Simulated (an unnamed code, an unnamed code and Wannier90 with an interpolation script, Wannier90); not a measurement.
# G0W0 band structure of MgO (Fm-3m), part 2 of 3

Aim: the G0W0 bands of MgO (Fm-3m) along the symmetry lines, with the gap off the mesh.

unnamed code; LDA, Wannier functions and G0W0, plane waves, PAW. Known limits of the many-body steps: not at the basis limit.

So far. Step 2 (LDA bands): The gap is direct, at Γ.

The database entry behind the starting cell lists a temperature of 1305 K, so it need not match the best structure at ambient conditions.

## 4. Wannier functions by Wannier90 (Mg:3s O:2p) on 10×10×10

Localised functions give a small Hamiltonian that interpolates between mesh points at no cost.

This step: maximally localised Wannier functions from the overlaps of LDA states (plane waves, PAW).

Input file w.win:

```
num_iter = 1200
conv_tol = 1.0e-8
conv_window = 5
dis_num_iter = 4000
dis_conv_tol = 1.0e-8
dis_mix_ratio = 0.7
write_hr = true
use_ws_distance = false
num_print_cycles = 50
! dft wannier90 interface
! projections by site (counted from 0) and shell: 0 3S, 1 2P
! states of the run's bands (counted from 1): 1-11
num_bands = 11
num_wann  = 4
dis_win_min = 2.6
dis_win_max = 20.75
dis_froz_min = 2.6
dis_froz_max = 12.03
guiding_centres = true

begin unit_cell_cart
Ang
                      0.0                  2.13515                  2.13515
                  2.13515                      0.0                  2.13515
                  2.13515                  2.13515                      0.0
end unit_cell_cart

begin atoms_frac
Mg                       0.0                      0.0                      0.0
O                        0.5                      0.5                      0.5
end atoms_frac

mp_grid = 10 10 10

[... the mesh's points ...]
```

On the command line:

```sh
> OMP_NUM_THREADS=1 mpirun -n 8 wannier90.x w > wannier90.x.log
```

The program printed:

```text
TEM
                                    ------

                              Lattice Vectors (Ang)
                    a_1     0.000000   2.135150   2.135150
                    a_2     2.135150   0.000000   2.135150
                    a_3     2.135150   2.135150   0.000000

                   Unit Cell Volume:      19.46772  (Ang^3)

                        Reciprocal-Space Vectors (Ang^-1)
                    b_1    -1.471369   1.471369   1.471369
                    b_2     1.471369  -1.471369   1.471369
                    b_3     1.471369   1.471369  -1.471369

 *----------------------------------------------------------------------------*
 |   Site       Fractional Coordinate          Cartesian Coordinate (Ang)     |
 +----------------------------------------------------------------------------+
 | mg   1   0.00000   0.00000   0.00000   |    0.00000   0.00000   0.00000    |
 | o    1   0.50000   0.50000   0.50000   |    2.13515   2.13515   2.13515    |
 *----------------------------------------------------------------------------*
                                ------------
                                K-POINT GRID
                                ------------

             Grid size = 10 x 10 x 10      Total points = 1000

 *---------------------------------- MAIN ------------------------------------*
 |  Number of Wannier Functions               :                 4             |
 |  Number of Objective Wannier Functions     :                 4             |
 |  Number of input Bloch states              :                11             |
 |  Output verbosity (1=low, 5=high)          :                 1             |
 |  Timing Level (1=low, 5=high)              :                 1             |
 |  Optimisation (0=memory, 3=speed)          :                 3             |
 |  Length Unit                               :               Ang             |
 |  Post-processing setup (write *.nnkp)      :                 F             |
 |  Using Gamma-only branch of algorithms     :                 F             |
 *----------------------------------------------------------------------------*
 *------------------------------- WANNIERISE ---------------------------------*
 |  Total number of iterations                :              1200             |
 |  Number of CG steps before reset           :                 5             |
 |  Trial step length for line search         :             2.000             |
 |  Convergence tolerence                     :         0.100E-07             |
 |  Convergence window                        :                 5             |
 |  Iterations between writing output         :                50             |
 |  Iterations between backing up to disk     :               100             |
 |  Write r^2_nm to file                      :                 F             |
 |  Write xyz WF centres to file              :                 F             |
 |  Write on-site energies <0n|H|0n> to file  :                 F             |
 |  Use guiding centre to control phases      :                 T             |
 |  Use phases for initial projections        :                 F             |
 |  Iterations before starting guiding centres:                 0             |
 |  Iterations between using guiding centres  :                 1             |
 *----------------------------------------------------------------------------*
 *------------------------------- DISENTANGLE --------------------------------*
 |  Using band disentanglement                :                 T             |
 |  Total number of iterations                :              4000             |
 |  Mixing ratio                              :             0.700             |
 |  Convergence tolerence                     :         1.000E-08             |
 |  Convergence window                        :                 3             |
 *----------------------------------------------------------------------------*
 *-------------------------------- PLOTTING ----------------------------------*
 |  Plotting Hamiltonian in WF basis          :                 T             |
 *----------------------------------------------------------------------------*

 *---------------------------------- K-MESH ----------------------------------*
 +----------------------------------------------------------------------------+
 |                    Distance to Nearest-Neighbour Shells                    |
 |                    ------------------------------------                    |
 |          Shell             Distance (Ang^-1)          Multiplicity         |
 |          -----             -----------------          ------------         |
 |             1                   0.254849                      8            |
 |             2                   0.294274                      6            |
 |             3                   0.416166                     12            |
 |             4                   0.487998                     24            |
 |             5                   0.509697                      8            |
 |             6                   0.588547                      6            |
 |             7                   0.641355                     24            |
 |             8                   0.658016                     24            |
[...]
|                           b_k Directions (Ang^-1)                          |
 |                           -----------------------                          |
 |            No.           x           y           z                         |
 |            ---        --------------------------------                     |
 |             1         0.147137    0.147137   -0.147137                     |
 |             2         0.147137   -0.147137    0.147137                     |
 |             3        -0.147137    0.147137    0.147137                     |
 |             4         0.147137    0.147137    0.147137                     |
 +----------------------------------------------------------------------------+

 Starting a new Wannier90 calculation ...

 Reading overlaps from w.mmn    : dft wannier90 interface

 Reading projections from w.amn : dft wannier90 interface

 *------------------------------- DISENTANGLE --------------------------------*
 +----------------------------------------------------------------------------+
 |                              Energy  Windows                               |
 |                              ---------------                               |
 |                   Outer:    2.60000  to   20.75000  (eV)                   |
 |                   Inner:    2.60000  to   12.03000  (eV)                   |
 +----------------------------------------------------------------------------+
   Number of target bands to extract:    4

                   Unitarised projection of Wannier functions
                   ------------------------------------------
   A_mn = <psi_m|g_n> --> S = A.A^+ --> U = S^-1/2.A
   In dis_project... done
   Using an inner window (linner = T)
   In dis_proj_froz... done

                   Extraction of optimally-connected subspace
                   ------------------------------------------
 +---------------------------------------------------------------------+<-- DIS
 |  Iter     Omega_I(i-1)      Omega_I(i)      Delta (frac.)           |<-- DIS
 +---------------------------------------------------------------------+<-- DIS
       1       5.76055388       5.70392151       9.929E-03    <-- DIS
       2       5.71571471       5.68586888       5.249E-03    <-- DIS
       3       5.69342394       5.67954398       2.444E-03    <-- DIS
      50       5.67314505       5.67314497       1.434E-08    <-- DIS

             <<<      Delta < 1.000E-08  over  3 iterations     >>>
             <<< Disentanglement convergence criteria satisfied >>>

        Final Omega_I     5.67314497 (Ang^2)

 +----------------------------------------------------------------------------+

 Writing checkpoint file w.chk... done

 *------------------------------- WANNIERISE ---------------------------------*
 +--------------------------------------------------------------------+<-- CONV
 | Iter  Delta Spread     RMS Gradient      Spread (Ang^2)      Time  |<-- CONV
 +--------------------------------------------------------------------+<-- CONV

 ------------------------------------------------------------------------------
 Initial State
  WF centre and spread    1  (  0.000000,  0.000000,  0.000000 )     3.06104750
  WF centre and spread    2  (  2.135150,  2.135150,  2.135150 )     0.95808463
  WF centre and spread    3  (  2.135150,  2.135150,  2.135150 )     0.95808463
  WF centre and spread    4  (  2.135150,  2.135150,  2.135150 )     0.95808463
  Sum of centres and spreads (  6.405450,  6.405450,  6.405450 )     5.93530138

      0     0.594E+01     0.0000000000        5.9353013814       0.22  <-- CONV
        O_D=      0.0000000 O_OD=      0.2621564 O_TOT=      5.9353014 <-- SPRD
 ------------------------------------------------------------------------------
 Cycle:      1
  WF centre and spread    1  (  0.000000,  0.000000,  0.000000 )     3.10720177
  WF centre and spread    2  (  2.135150,  2.135150,  2.135150 )     0.93086766
  WF centre and spread    3  (  2.135150,  2.135150,  2.135150 )     0.93086766
  WF centre and spread    4  (  2.135150,  2.135150,  2.135150 )     0.93086766
  Sum of centres and spreads (  6.405450,  6.405450,  6.405450 )     5.89980476

      1    -0.355E-01     0.0538277361        5.8998047581       0.23  <-- CONV
        O_D=      0.0000000 O_OD=      0.2266598 O_TOT=      5.8998048 <-- SPRD
 Delta: O_D=  0.1470069E-20 O_OD= -0.3549662E-01 O_TOT= -0.3549662E-01 <-- DLTA
 ------------------------------------------------------------------------------

             <<<     Delta < 1.000E-08  over  5 iterations     >>>
             <<< Wannierisation convergence criteria satisfied >>>

 Final State
  WF centre and spread    1  (  0.000000,  0.000000,  0.000000 )     3.22039783
  WF centre and spread    2  (  2.135150,  2.135150,  2.135150 )     0.86717692
  WF centre and spread    3  (  2.135150,  2.135150,  2.135150 )     0.86717692
  WF centre and spread    4  (  2.135150,  2.135150,  2.135150 )     0.86717692
  Sum of centres and spreads (  6.405450,  6.405450,  6.405450 )     5.82192859

         Spreads (Ang^2)       Omega I      =     5.673144969
        ================       Omega D      =     0.000000000
                               Omega OD     =     0.148783623
    Final Spread (Ang^2)       Omega Total  =     5.821928592
 ------------------------------------------------------------------------------

 Writing checkpoint file w.chk... done

 *---------------------------------------------------------------------------*
 |                               PLOTTING                                    |
 *---------------------------------------------------------------------------*

 All done: wannier90 exiting
```

Numbers from this step:

```
gauge-invariant spread     : 5.673 Å²
diagonal spread            : 0 Å²
off-diagonal spread        : 0.1488 Å²
total spread               : 5.822 Å²
disentanglement steps      : 54
r.m.s. interpolation error : 6.67e-4 eV
r.m.s. error near the gap  : 6.03e-4 eV
```

Near the gap the model misses directly solved bands by 0.6 meV r.m.s. and by 3 meV at most in the window tested. This tests the starting bands, not the corrections carried with them.

Wannier functions, by row:

| function | x (Å) | y (Å) | z (Å) | spread (Å²) | nearest atom | distance (Å) |
| --- | --- | --- | --- | --- | --- | --- |
| 1 | 0 | 0 | 0 | 3.22 | Mg1 | 0 |
| 2 | 2.135 | 2.135 | 2.135 | 0.867 | O2 | 0 |
| 3 | 2.135 | 2.135 | 2.135 | 0.867 | O2 | 0 |
| 4 | 2.135 | 2.135 | 2.135 | 0.867 | O2 | 0 |

Frozen up to 4.77 eV; above it the model need not follow the bands. Electronic bands along the path, in eV, zero at the valence-band top:

| point | band 6 | band 7 | band 8 | band 9 |
| --- | --- | --- | --- | --- |
| Γ | 0.00 | 0.00 | 0.00 | 4.27 |
| halfway | -2.58 | -0.71 | -0.71 | 7.56 |
| X | -3.95 | -1.31 | -1.31 | 9.27 |
| halfway | -3.80 | -1.75 | -1.25 | 9.76 |
| U | -3.38 | -2.64 | -1.10 | 11.00 |
| jump to K | -3.38 | -2.64 | -1.10 | 11.00 |
| halfway | -2.88 | -1.14 | -0.37 | 7.62 |
| Γ | 0.00 | 0.00 | 0.00 | 4.27 |
| halfway | -2.61 | -0.32 | -0.32 | 6.96 |
| L | -4.51 | -0.62 | -0.62 | 11.94 |
| halfway | -3.90 | -1.87 | -0.95 | 11.72 |
| W | -2.86 | -2.86 | -1.73 | 11.38 |
| halfway | -3.66 | -1.84 | -1.53 | 10.13 |
| X | -3.95 | -1.31 | -1.31 | 9.27 |

The same for Kohn-Sham, solved directly:

| point | band 6 | band 7 | band 8 | band 9 |
| --- | --- | --- | --- | --- |
| Γ | 0.00 | 0.00 | 0.00 | 4.27 |
| X | -3.95 | -1.31 | -1.31 | 8.88 |
| U | -3.38 | -2.64 | -1.10 | 9.69 |
| K | -3.38 | -2.64 | -1.10 | 9.69 |
| Γ | 0.00 | 0.00 | 0.00 | 4.27 |
| L | -4.51 | -0.62 | -0.62 | 7.49 |
| W | -2.86 | -2.86 | -1.73 | 11.18 |
| X | -3.95 | -1.31 | -1.31 | 8.88 |

The first set of electronic bands as a text plot (rows in eV, shown from -4.5 to 10.3 only):

```
   10.0 |              ++    ++                               +
    9.3 |         +++++                       +                ++
    8.7 |        +             +
    8.1 |       +                            +
    7.5 |      +                +
    6.9 |    ++                  +          +
    6.3 |                         ++       +
    5.6 |   +                             +
    5.0 |  +                        +    +
    4.4 |++                          ++++
    3.8 |
    3.2 |
    2.6 |
    2.0 |
    1.3 |
    0.7 |
    0.1 |***                      *********
   -0.5 | ******             ******* *   * **********
   -1.1 |   *   *************   *   *     *        ******      **
   -1.7 |    **        *       *  **       *         **  ******
   -2.4 |      *        *** ***  *          *          **  **
   -3.0 |       *          *    *            *           ***
   -3.6 |        ***   **** ****              *        **   ***
   -4.2 |           ***                        ********        **
         Γ           X  U|K            Γ         L        W     X
```

[end of part 2 of 3]

[Paths, hosts, dates, memory and timing lines, banners, echoed tables and standing remarks are left out of the program output.]

[Logs are printed without paths, hosts, clocks, repeated set-up lines and the standing remarks that a program may print on its own settings, such as how far it seeks lower states.]

[Runs of the session that timed out or met a known fault of the program may be left out.]

[Hosts, paths, dates, database ids (printed as entryN), source tags and the programs' standing remarks are cut or masked in the printed files.]
